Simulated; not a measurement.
## SnS2 (2H monolayer): band edges against the vacuum level

Aim: where the band edges of SnS2 (2H monolayer) lie below the vacuum, level by level.

Method: density functionals and G0W0, plane waves, PAW, Coulomb interaction cut off across the vacuum.

### 1. The starting structure

The cell holds 3 atoms: 1 Sn and 2 S. Its edges and angles: a = 3.614 Å, b = 3.614 Å, c = 29.700 Å, α = 90.0°, β = 90.0°, γ = 120.0°. Vacuum lies along c.

The structure was relaxed with PBE. The runs that relaxed it are not among those shown. The Coulomb interaction is cut off across the vacuum.

### 2. PBE, 6×6×1 mesh

The cheap functional maps the bands first; the places of the edges decide which points the dearer methods must see.

This step: DFT, PBE, plane waves, PAW; PAW set soft_1.

File input.yaml:

```yaml
crystal:
  lattice:
    - [3.614401902, 0.0, 0.0]
    - [-1.807200951, 3.1301638666, 0.0]
    - [0.0, 0.0, 29.7]
  atoms:
    - { symbol: Sn, position: [0.3333333333, 0.6666666667, 0.5] }
    - { symbol: S, position: [0.6666666667, 0.3333333333, 0.5544052191] }
    - { symbol: S, position: [0.6666666667, 0.3333333333, 0.4455947809] }
  periodic: [true, true, false]
kpoints:
  mp_grid: { grid: [6, 6, 1] }
  band_path:
    path:
      - [0, 0, 0]
      - [0.5, 0, 0]
      - [0.3333333333333, 0.3333333333333, 0]
      - [0, 0, 0]
    npoints: 10
hamiltonian:
  xc: pbe
  pseudopotentials: { kind: paw, paw: { folder: soft_1 } }
scf:
  occupations: { method: fermi_dirac, width: 0.02 }
  n_extra_bands: 5
output:
  eigenvalues: true
  forces: true
  stress: true
  write_density: true
  write_potential: true
  elf: true
  volumetric_format: npy
```

The run is started by

```
$ dft run input.yaml --threads 4 --pin off --max-ram 17510MiB --backend cpu --events-out ev --progress --plain --runs-dir out
```

Numbers of over 12 decimals in the logs are rounded to 6 here.

The program printed:

```text
scf.n_extra_bands = 5 over 13 filled bands (N_el = 26.0): the run solves 18 bands
Engine: dft, aarch64-unknown-linux-gnu
Pseudopotentials: kind: paw
Pseudopotential: Sn, paw, valence charge 14, recommended cutoff 420 eV (normal), soft_1/Sn.paw
Pseudopotential: S, paw, valence charge 6, recommended cutoff 420 eV (normal), soft_1/S.paw
Functional definition: PBE
  parameter kappa = 0.804
  parameter beta = 0.066725
  exchange = pbe_x(kappa = kappa, mu = beta*pi^2/3)
  correlation = pbe_c(beta = beta)
Crystal: 3 atoms, lattice volume = 336.016 Å³
Basis set: ecut = 420 eV, 6435 PW (Γ), exchange–correlation on 50×50×400 points (8 copies of the dense FFT grid, shifted against one another)
Bands: 18, of which v1, the nominal top of the filled ones, is band 13 counted from 1 (12 counted from 0)
Symmetry: 12 space group operations
Space group: P-6m2 (ITA 187), of the structure as read, at distance tolerance 7.0e-5 Å
k-points: 7 of 36 (time reversal used)
Non-local potential: Sn, projectors of the file, l = 0: 2, l = 1: 2, l = 2: 2, l = 3: 1
Non-local potential: S, projectors of the file, l = 0: 2, l = 1: 2, l = 2: 1
PAW form: soft (Blöchl's): semilocal exchange-correlation on the pseudo side does not see the compensation charge
PAW one-centre angular grid: Sn, 590 points (default); XC on 64 Gauss nodes
PAW one-centre angular grid: S, 110 points (default); XC on 64 Gauss nodes
Initial density: superposition of atomic densities (neutral atoms: chi_scale 0, normalization atom)
Initial wavefunctions: pseudopotential atomic-orbital guess
Functional: x = pbe(κ = 0.804, μ = 0.219515), c = pbe(β = 0.066725)
SCF iter   1: F=—  HF=-7829.341204 eV  |F-HF|=—  |Δ(HF+E_count)|=         —  Δρ=1.88e-2  dr2=2.28e0  ethr=3.10e-3  ⟨swp⟩=19.3  Hψ=1419  notcnv=0
preconditioner: auto → none  [insulator: Δε(μ)=1.311 eV  Ē_g=15.742 eV  σ=0.020 eV  W_gap=1.00  n_scr=16 (ndim 8)  ℏωp=10.3 eV  f_vac=0.756  D(μ)=0.00/eV (n_scr^D=0)  ε∞_Penn≈1.4]
SCF iter   2: F=—  HF=-7828.887835 eV  |F-HF|=—  |Δ(HF+E_count)|=   4.53e-1  Δρ=1.01e-2  dr2=8.55e-1  ethr=3.10e-3  ⟨swp⟩=5.3  Hψ=430  notcnv=0  defer=7
SCF iter   3: F=—  HF=-7828.699346 eV  |F-HF|=—  |Δ(HF+E_count)|=   1.88e-1  Δρ=4.77e-3  dr2=8.28e-2  ethr=3.10e-3  ⟨swp⟩=4.4  Hψ=282  notcnv=0  defer=6
SCF iter   4: F=—  HF=-7828.688779 eV  |F-HF|=—  |Δ(HF+E_count)|=   1.06e-2  Δρ=1.93e-3  dr2=7.88e-3  ethr=3.18e-4  ⟨swp⟩=4.1  Hψ=282  notcnv=0  defer=6
SCF iter   5: F=—  HF=-7828.689289 eV  |F-HF|=—  |Δ(HF+E_count)|=   5.10e-4  Δρ=2.54e-4  dr2=1.93e-4  ethr=3.03e-5  ⟨swp⟩=3.4  Hψ=248  notcnv=0  defer=6
SCF iter   6: F=—  HF=-7828.689327 eV  |F-HF|=—  |Δ(HF+E_count)|=   3.80e-5  Δρ=5.97e-5  dr2=1.40e-5  ethr=7.42e-7  ⟨swp⟩=3.3  Hψ=260  notcnv=0  defer=6
SCF iter   7: F=—  HF=-7828.689356 eV  |F-HF|=—  |Δ(HF+E_count)|=   2.93e-5  Δρ=1.54e-5  dr2=1.18e-6  ethr=5.37e-8  ⟨swp⟩=3.4  Hψ=289  notcnv=0  defer=6
SCF iter   8: F=—  HF=-7828.689356 eV  |F-HF|=—  |Δ(HF+E_count)|=   2.15e-7  Δρ=6.73e-6  dr2=2.26e-7  ethr=4.55e-9  ⟨swp⟩=3.1  Hψ=229  notcnv=0  defer=6
SCF iter   9: F=-7828.689356 eV  HF=-7828.689356 eV  |F-HF|=6.07e-9  |Δ(HF+E_count)|=   5.94e-8  Δρ=1.15e-6  dr2=7.77e-9  ethr=3.85e-10  ⟨swp⟩=26.4  Hψ=1450  notcnv=0
SCF 1 converged in 9 iterations: F = -7828.689356 eV  dr2 = 7.77e-9
[...]
NSCF: frozen V_eff on 31 k-points
SCF converged after 9 iterations
Free energy (F): -7828.689356 eV
Harris-Foulkes:  -7828.689356 eV  (|F-HF|=6.07e-9)
Internal energy: -7828.689356 eV  (E = F + TS)
E sigma→0 (E₀):  -7828.689356 eV
Fermi energy:    -6.034174 eV
--- Per-component energies (eV) ---
  E_band       = -461.501150
  E_kinetic    = 377.320549
  E_local      = -33893.566974  (includes V_loc(G=0)·N_el)
  E_nonlocal   = 214.194384
  E_hartree    = 16714.657498
  E_xc         = -301.353660
  E_vxc        = -242.723482  (∫ρ·V_xc dr)
  E_paw        = -5588.718758  (= ΣΔE_a)
  E_vpaw       = -346.033857  (= ΣTr[D̂ρ^β])
  E_aug_tail   = 0.000295  (compensation charges beyond the density's cutoff)
  E_ewald      = 14648.777310
  E_smearing   = -0.000000  (= −TS)
  E_closure    = -0.000000  (closes the sum)
  Σ components = -7828.689356   (vs F -7828.689356, Δ=0.00e0)
--- Forces (eV/Å), atoms counted from 1 ---
  atom   1  Sn     0.00000000    -0.00000000     0.00000000
  atom   2  S      0.00000000     0.00000000     0.00005881
  atom   3  S      0.00000000     0.00000000    -0.00005881
  max |Σ_I F_I| component: 5.09e-17 eV/Å
--- 2D stress c σ (N/m, compression-positive) ---
        0.048792      -0.000000       0.000000
        0.000000       0.048792       0.000000
        0.000000       0.000000       0.000000
  P = ½ c Tr σ = 0.0488 N/m
--- Band table (eV; the first three rows and the last of 7) ---
  k-point 0: bands = [... 9 lower, -7.1877, -7.1877, -6.4198, -6.4198, -5.3253, -1.8456 (-1.8456°), -1.3831, -1.3831, ... 1 higher]
  k-point 1: bands = [... 9 lower, -7.9866, -7.6377, -7.3004, -6.5919, -4.5088, -2.3376, -0.9194 (-0.9194°), -0.8854, ... 1 higher]
  k-point 2: bands = [... 9 lower, -9.5598, -8.3467, -6.9975, -6.8996, -5.0883, -3.1913, -1.1197, -0.6485, ... 1 higher]
  k-point 6: bands = [... 9 lower, -9.9405, -9.5537, -8.5721, -6.5713, -4.8018, -3.4637, 0.2684, 0.5325, ... 1 higher]
  ° read free of the cell's end (the report's vacuum.weakly_bound_levels)
```

Run time: 3.8 s. Hardware: 4 threads of Arm Neoverse V1, shared host; peak memory 0.54 GiB; 14 s of CPU time.

Reading the cycles: dr2 is the Hartree energy of the density residual (eV), the measure of convergence; HF is the Harris–Foulkes estimate of the energy, which meets the free energy F at convergence.

This step gave:

```yaml
filled_bands: 13
gap: 0.7794 eV
valence_top_at: Γ
conduction_bottom_at: M
least_direct_gap: 1.065 eV
cell_height: 29.70 Å
thickness_between_outer_atoms: 3.232 Å
ionisation_potential_top_face: 6.420 eV
electron_affinity_top_face: 5.640 eV
```

The gap is indirect, with the least direct gap 0.29 eV higher.

The planar mean of the electrostatic potential energy by height above the sheet's middle:

height above the sheet's middle (Å), planar mean of the electrostatic potential energy (eV) and a bar from the least value:
```
     -5.0        0.0 ##############################
     -4.5        0.0 ##############################
     -4.0        0.0 ##############################
     -3.5       -0.1 ##############################
     -3.0       -0.6 #############################
     -2.5       -2.7 ########################
     -2.0       -9.2 ########
     -1.5      -11.7 ##
     -1.0      -10.2 ######
     -0.5      -12.6 
      0.0      -12.2 #
      0.5      -12.6 
      1.0      -10.2 ######
      1.5      -11.7 ##
      2.0       -9.2 ########
      2.5       -2.7 ########################
      3.0       -0.6 #############################
      3.5       -0.1 ##############################
      4.0        0.0 ##############################
      4.5        0.0 ##############################
      5.0        0.0 ##############################
```

### 3. HSE06, 6×6×1 mesh

The screened hybrid is the usual rung above semilocal functionals: a quarter of exact exchange, cut off beyond a few ångström.

This step: DFT, HSE06, plane waves, PAW; PAW set soft_1.

Changes to input.yaml since step 2:

```diff
@@ -13,18 +13,13 @@
   band_path:
-    path:
-      - [0, 0, 0]
-      - [0.5, 0, 0]
-      - [0.3333333333333, 0.3333333333333, 0]
-      - [0, 0, 0]
-    npoints: 10
+    path: [[0.0, 0.0, 0.0], [0.5, 0.0, 0.0], [0.3333333333, 0.3333333333, 0.0]]
+    npoints: 1
 hamiltonian:
-  xc: pbe
+  xc: hse06
   pseudopotentials: { kind: paw, paw: { folder: soft_1 } }
 scf:
-  occupations: { method: fermi_dirac, width: 0.02 }
+  occupations: { method: fixed }
   n_extra_bands: 5
+  convergence: { dr2_threshold: 1.0e-10 }
 output:
   eigenvalues: true
-  forces: true
-  stress: true
   write_density: true
```

The program printed:

```text
[...]
davidson cushion auto → on  (no smearing: the cushion is to keep the highest requested band from converging to the state above it; pin scf.eigensolver.cushion to override)
Crystal: 3 atoms, lattice volume = 336.016 Å³
Basis set: ecut = 420 eV, 6435 PW (Γ)
Bands: 18, of which v1, the nominal top of the filled ones, is band 13 counted from 1 (12 counted from 0)
Symmetry: 12 space group operations
[...]
k-points: 7 of 36 (time reversal used)
[...]
iter 1 solved again at ethr=9.29e-3 eV; its pass at ethr=1.00e-1 eV (dr2=2.42e0 eV) is discarded
[...]
SCF iter   6: F=-7828.688458 eV  HF=-7828.688459 eV  |F-HF|=1.31e-6  |Δ(HF+E_count)|=   8.31e-5  Δρ=8.52e-5  dr2=1.19e-5  ethr=1.05e-6  ⟨swp⟩=4.9  Hψ=429  notcnv=0  defer=4
SCF 1 stopped early in 6 iterations: F = -7828.688458 eV  dr2 = 1.19e-5
[...]
hybrid SCF converged: 2 outer / 12 inner (+6 warm-up), last move |dexx| = 4.98e-7 eV, tail = 6.20e-9 eV
Stability not checked: this state was not tested for a lower state beside it, because the functional holds exact exchange (a hybrid, or Hartree-Fock), whose exchange loop this test does not read (fock_operator; see scf.lower_state_search)
Free energy (F): -7833.758216 eV
Frozen-core exchange: fock
[...]
Internal energy: -7833.758216 eV  (E = F + TS)
E sigma→0 (E₀):  -7833.758216 eV
Fermi energy:    -6.992646 eV
[...]
--- Band table (eV; the first three rows and the last of 7) ---
  k-point 0: bands = [... 9 lower, -7.8485, -7.8485, -6.9926, -6.9926, -5.1552, -1.4918, -0.9717, -0.9717, ... 1 higher]
  k-point 1: bands = [... 9 lower, -8.7654, -8.3378, -7.9880, -7.1832, -4.2844, -2.0183, -0.4634, -0.4424, ... 1 higher]
  k-point 2: bands = [... 9 lower, -10.4491, -9.1169, -7.7177, -7.5246, -4.8932, -2.9507, -0.7158, -0.1219, ... 1 higher]
  k-point 6: bands = [... 9 lower, -10.8625, -10.4923, -9.3570, -7.2604, -4.5558, -3.2014, 0.8577, 1.1076, ... 1 higher]
  the weakly bound empty levels are not read free of the cell's end (exact_exchange)
```

Wall time 50 s (4 threads); peak memory 4.1 GiB.

Numbers from this step:

| Property | Result |
| --- | --- |
| gap | 1.508 eV |
| valence top at | Γ |
| conduction bottom at | M |
| least direct gap | 1.837 eV |
| cell height | 29.70 Å |
| thickness between outer atoms | 3.232 Å |
| ionisation potential (top face) | 6.993 eV |
| electron affinity (top face) | 5.485 eV |
| exact-exchange fraction | 0.25 |

The gap stands +0.73 eV against PBE.

### 4. PBE0, 6×6×1 mesh

PBE0 differs from HSE06 by long-range exchange, so the pair shows what that tail is worth.

This step: DFT, PBE0, plane waves, PAW; PAW set soft_1.

Changes to input.yaml since step 3:

```diff
@@ -16,3 +16,3 @@
 hamiltonian:
-  xc: hse06
+  xc: pbe0
   pseudopotentials: { kind: paw, paw: { folder: soft_1 } }
@@ -21,8 +21,3 @@
   n_extra_bands: 5
-  convergence: { dr2_threshold: 1.0e-10 }
 output:
   eigenvalues: true
-  write_density: true
-  write_potential: true
-  elf: true
-  volumetric_format: npy
```

The program printed:

```text
[...]
Crystal: 3 atoms, lattice volume = 336.016 Å³
Basis set: ecut = 420 eV, 6435 PW (Γ)
Bands: 18, of which v1, the nominal top of the filled ones, is band 13 counted from 1 (12 counted from 0)
Symmetry: 12 space group operations
[...]
k-points: 7 of 36 (time reversal used)
[...]
k-point 0: bands = [... 9 lower, -8.2037, -8.2037, -7.3610, -7.3610, -4.8409, -1.1555, -0.6070, -0.6070, ... 1 higher]
  k-point 1: bands = [... 9 lower, -9.1550, -8.7003, -8.3757, -7.5532, -3.9453, -1.6623, -0.1203, -0.0691, ... 1 higher]
  k-point 2: bands = [... 9 lower, -10.8532, -9.4907, -8.1041, -7.8960, -4.5513, -2.5962, -0.3560, 0.2581, ... 1 higher]
  k-point 6: bands = [... 9 lower, -11.2676, -10.8885, -9.7556, -7.6415, -4.1940, -2.8450, 1.2440, 1.4851, ... 1 higher]
  the weakly bound empty levels are not read free of the cell's end (exact_exchange)
[key lines of the parts left out:]
Free energy (F): -7833.392323 eV
Fermi energy:    -7.360956 eV
```

Wall time 48 s (4 threads); peak memory 4.1 GiB; 2.9 min of CPU time.

Numbers from this step:

```
gap                             : 2.214 eV
valence top at                  : Γ
conduction bottom at            : M
least direct gap                : 2.520 eV
ionisation potential (top face) : 7.361 eV
electron affinity (top face)    : 5.147 eV
```

The gap stands +1.43 eV against PBE.

### 5. G0W0@PBE, 120 bands, 6×6×1 mesh

Now the one-shot GW correction: screening in the RPA, then the self-energy of the levels asked for. This step takes PAW set soft_1 files.

This step: G0W0 on PBE, plane waves, PAW; PAW set soft_1.

Changes to input.yaml since step 4:

```diff
@@ -12,7 +12,4 @@
   mp_grid: { grid: [6, 6, 1] }
-  band_path:
-    path: [[0.0, 0.0, 0.0], [0.5, 0.0, 0.0], [0.3333333333, 0.3333333333, 0.0]]
-    npoints: 1
 hamiltonian:
-  xc: pbe0
+  xc: pbe
   pseudopotentials: { kind: paw, paw: { folder: soft_1 } }
@@ -20,4 +17,7 @@
   occupations: { method: fixed }
-  n_extra_bands: 5
-output:
-  eigenvalues: true
+gw:
+  n_empty_bands: 107
+  ecut_chi: 27.0
+  qp_bands: [v2, c2]
+  qp_kpoints: band_edges
+  screening: { model: contour_deformation }
```

The program printed:

```text
[...]
Crystal: 3 atoms, lattice volume = 336.016 Å³
Basis set: ecut = 420 eV, 6435 PW (Γ)
Bands: 17, of which v1, the nominal top of the filled ones, is band 13 counted from 1 (12 counted from 0)
Symmetry: 12 space group operations
[...]
k-points: 7 of 36 (time reversal used)
[...]
1    15     -2.3373    -7.8842    -3.5897   -12.5009  0.7505    -1.2736    -1.3103  root
[...]
6    12     -8.5719   -16.9960     2.8131   -13.9004  0.6720    -8.8560    -8.8543  root
     6    13     -6.5711   -18.0599     2.5850   -15.2609  0.7180    -6.7868    -6.7852  root
     6    14     -4.8016   -11.1857    -2.6725   -15.0678  0.7399    -3.5261    -3.5920  root
     6    15     -3.4635    -8.0401    -3.2765   -12.2740  0.7427    -2.4689    -2.5061  root
[key lines of the parts left out:]
SCF converged after 9 iterations
Free energy (F): -7828.689361 eV
Fermi energy:    -6.419603 eV
```

Elapsed: 25 s, on 4 threads; peak memory 1 GiB.

This step gave:

```
bands summed                                 : 120
plane waves in the screening matrix          : 127
G0W0 gap on the mesh                         : 1.941 eV
k of the valence top                         : 0, 0, 0
k of the conduction bottom                   : 0, -0.5, 0
starting gap on the mesh                     : 0.7794 eV
least direct G0W0 gap on the computed points : 2.188 eV
```

The gap on the mesh goes from 0.78 eV to 1.94 eV, a correction of +1.16 eV. Between the two edge states, bare exchange in place of the xc potential would open the gap by 5.68 eV, and correlation takes back 4.51 eV.

### 6. G0W0@PBE, 315 bands, 6×6×1 mesh

Bands and screening cutoff are moved together, since each hides the error of the other.

Changes to input.yaml since step 5:

```diff
@@ -18,4 +18,4 @@
 gw:
-  n_empty_bands: 107
-  ecut_chi: 27.0
+  n_empty_bands: 302
+  ecut_chi: 54.0
   qp_bands: [v2, c2]
```

The program printed:

```text
[...]
Crystal: 3 atoms, lattice volume = 336.016 Å³
Basis set: ecut = 420 eV, 6435 PW (Γ)
Bands: 17, of which v1, the nominal top of the filled ones, is band 13 counted from 1 (12 counted from 0)
Symmetry: 12 space group operations
[...]
k-points: 7 of 36 (time reversal used)
[...]
1    15     -2.3373    -7.8842    -3.8908   -12.5009  0.7495    -1.5957    -1.6114  root
[...]
6    12     -8.5719   -16.9960     2.6171   -13.9004  0.6648    -9.0510    -9.0504  root
     6    13     -6.5711   -18.0599     2.3309   -15.2609  0.7089    -7.0471    -7.0392  root
     6    14     -4.8016   -11.1857    -2.9725   -15.0678  0.7326    -3.8622    -3.8920  root
     6    15     -3.4635    -8.0401    -3.5283   -12.2740  0.7382    -2.7392    -2.7579  root
[key lines of the parts left out:]
SCF converged after 9 iterations
Free energy (F): -7828.689361 eV
Fermi energy:    -6.419603 eV
```

Run time: 2 min. Hardware: 4 threads; peak memory 2.7 GiB; 7.5 min of CPU time.

Numbers from this step:

* bands summed: 315
* plane waves in the screening matrix: 299
* G0W0 gap on the mesh: 1.931 eV
* k of the valence top: 0, 0, 0
* k of the conduction bottom: 0, -0.5, 0
* starting gap on the mesh: 0.7794 eV
* least direct G0W0 gap on the computed points: 2.199 eV

Against the run with 6×6×1 mesh, 107 empty bands, screening to 27 eV, PAW set soft_1 files, the gap moves by −0.010 eV.

### 7. G0W0@PBE, 664 bands, 6×6×1 mesh

Changes to input.yaml since step 6:

```diff
@@ -17,5 +17,6 @@
   occupations: { method: fixed }
+  convergence: { dr2_threshold: 1.0e-10 }
 gw:
-  n_empty_bands: 302
-  ecut_chi: 54.0
+  n_empty_bands: 651
+  ecut_chi: 90.0
   qp_bands: [v2, c2]
```

The program printed:

```text
[...]
Crystal: 3 atoms, lattice volume = 336.016 Å³
Basis set: ecut = 420 eV, 6435 PW (Γ)
Bands: 17, of which v1, the nominal top of the filled ones, is band 13 counted from 1 (12 counted from 0)
Symmetry: 12 space group operations
[...]
k-points: 7 of 36 (time reversal used)
[...]
1    15     -2.3374    -7.8843    -4.0716   -12.5010  0.7476    -1.7865    -1.7923  root
[...]
6    12     -8.5719   -16.9960     2.4582   -13.9004  0.6588    -9.2125    -9.2093  root
     6    13     -6.5712   -18.0599     2.1008   -15.2609  0.7044    -7.2890    -7.2694  root
     6    14     -4.8016   -11.1858    -3.1993   -15.0678  0.7284    -4.1041    -4.1188  root
     6    15     -3.4635    -8.0401    -3.6891   -12.2740  0.7359    -2.9079    -2.9188  root
[key lines of the parts left out:]
SCF converged after 11 iterations
Free energy (F): -7828.689361 eV
Fermi energy:    -6.419656 eV
```

Wall time 10 min (4 threads); peak memory 7.5 GiB; 40 min of CPU time.

Numbers from this step:

- bands summed: 664
- plane waves in the screening matrix: 639
- G0W0 gap on the mesh: 1.963 eV
- k of the valence top: 0, 0, 0
- k of the conduction bottom: 0, -0.5, 0
- starting gap on the mesh: 0.7794 eV
- least direct G0W0 gap on the computed points: 2.234 eV

Against the run with 6×6×1 mesh, 302 empty bands, screening to 54 eV, PAW set soft_1 files, the gap moves by +0.03 eV.

### 8. Edges on one scale

Energies in eV below the vacuum level of the top face. Times are wall times on 4 threads of Arm Neoverse V1, shared host, good to a factor of about two.

```csv
level,mesh,ionisation potential,electron affinity,difference,time
PBE,6×6×1,6.42,5.64,0.78,3.8 s
HSE06,6×6×1,6.99,5.48,1.51,50 s
PBE0,6×6×1,7.36,5.15,2.21,48 s
"G0W0@PBE, 120 bands",6×6×1,6.47,4.53,1.94,25 s
"G0W0@PBE, 315 bands",6×6×1,6.76,4.83,1.93,2 min
"G0W0@PBE, 664 bands",6×6×1,7.00,5.04,1.96,10 min
```

### 9. Outcome

```json
{
  "PBE": "IP 6.42 eV, EA 5.64 eV",
  "HSE06": "IP 6.99 eV, EA 5.48 eV",
  "PBE0": "IP 7.36 eV, EA 5.15 eV",
  "G0W0@PBE, 664 bands (short of the band limit)": "IP 7.00 eV, EA 5.04 eV",
  "estimated G0W0 limit": "IP 7.22 eV, EA 5.23 eV",
  "known limits": "not at the basis limit; coarse mesh for a sheet; no spin-orbit coupling"
}
```

In words: From 120 to 664 bands the ionisation potential grows by +0.53 eV while the gap changes by +0.02 eV. A line in one over the bands estimates limits of 7.22 eV and 5.23 eV; the pair below gives 6.93 eV for the first, so the estimate is still climbing and is likely low. Against PBE, G0W0 at that limit moves the valence edge by −0.80 eV and the conduction edge by +0.41 eV. Absolute G0W0 levels, the valence edge above all, usually converge more slowly with bands than the gap, and all values hold for this one mesh. The mesh in the plane is coarse for a sheet; gap and any exciton binding can still move on denser ones. The many-body steps are scalar-relativistic: spin-orbit coupling is not in them.

[Paths, hosts, dates, memory and timing lines, banners, echoed tables and standing remarks are left out of the program output.]

[Logs are printed without paths, hosts, clocks, repeated set-up lines and the standing remarks that a program may print on its own settings, such as how far it seeks lower states.]

[Runs of the session that timed out or met a known fault of the program may be left out.]

[Cells called generated may have been cut or substituted from an entry of the Crystallography Open Database or the Materials Project.]

[Hosts, paths, dates, database ids (printed as entryN), source tags and the programs' standing remarks are cut or masked in the printed files.]
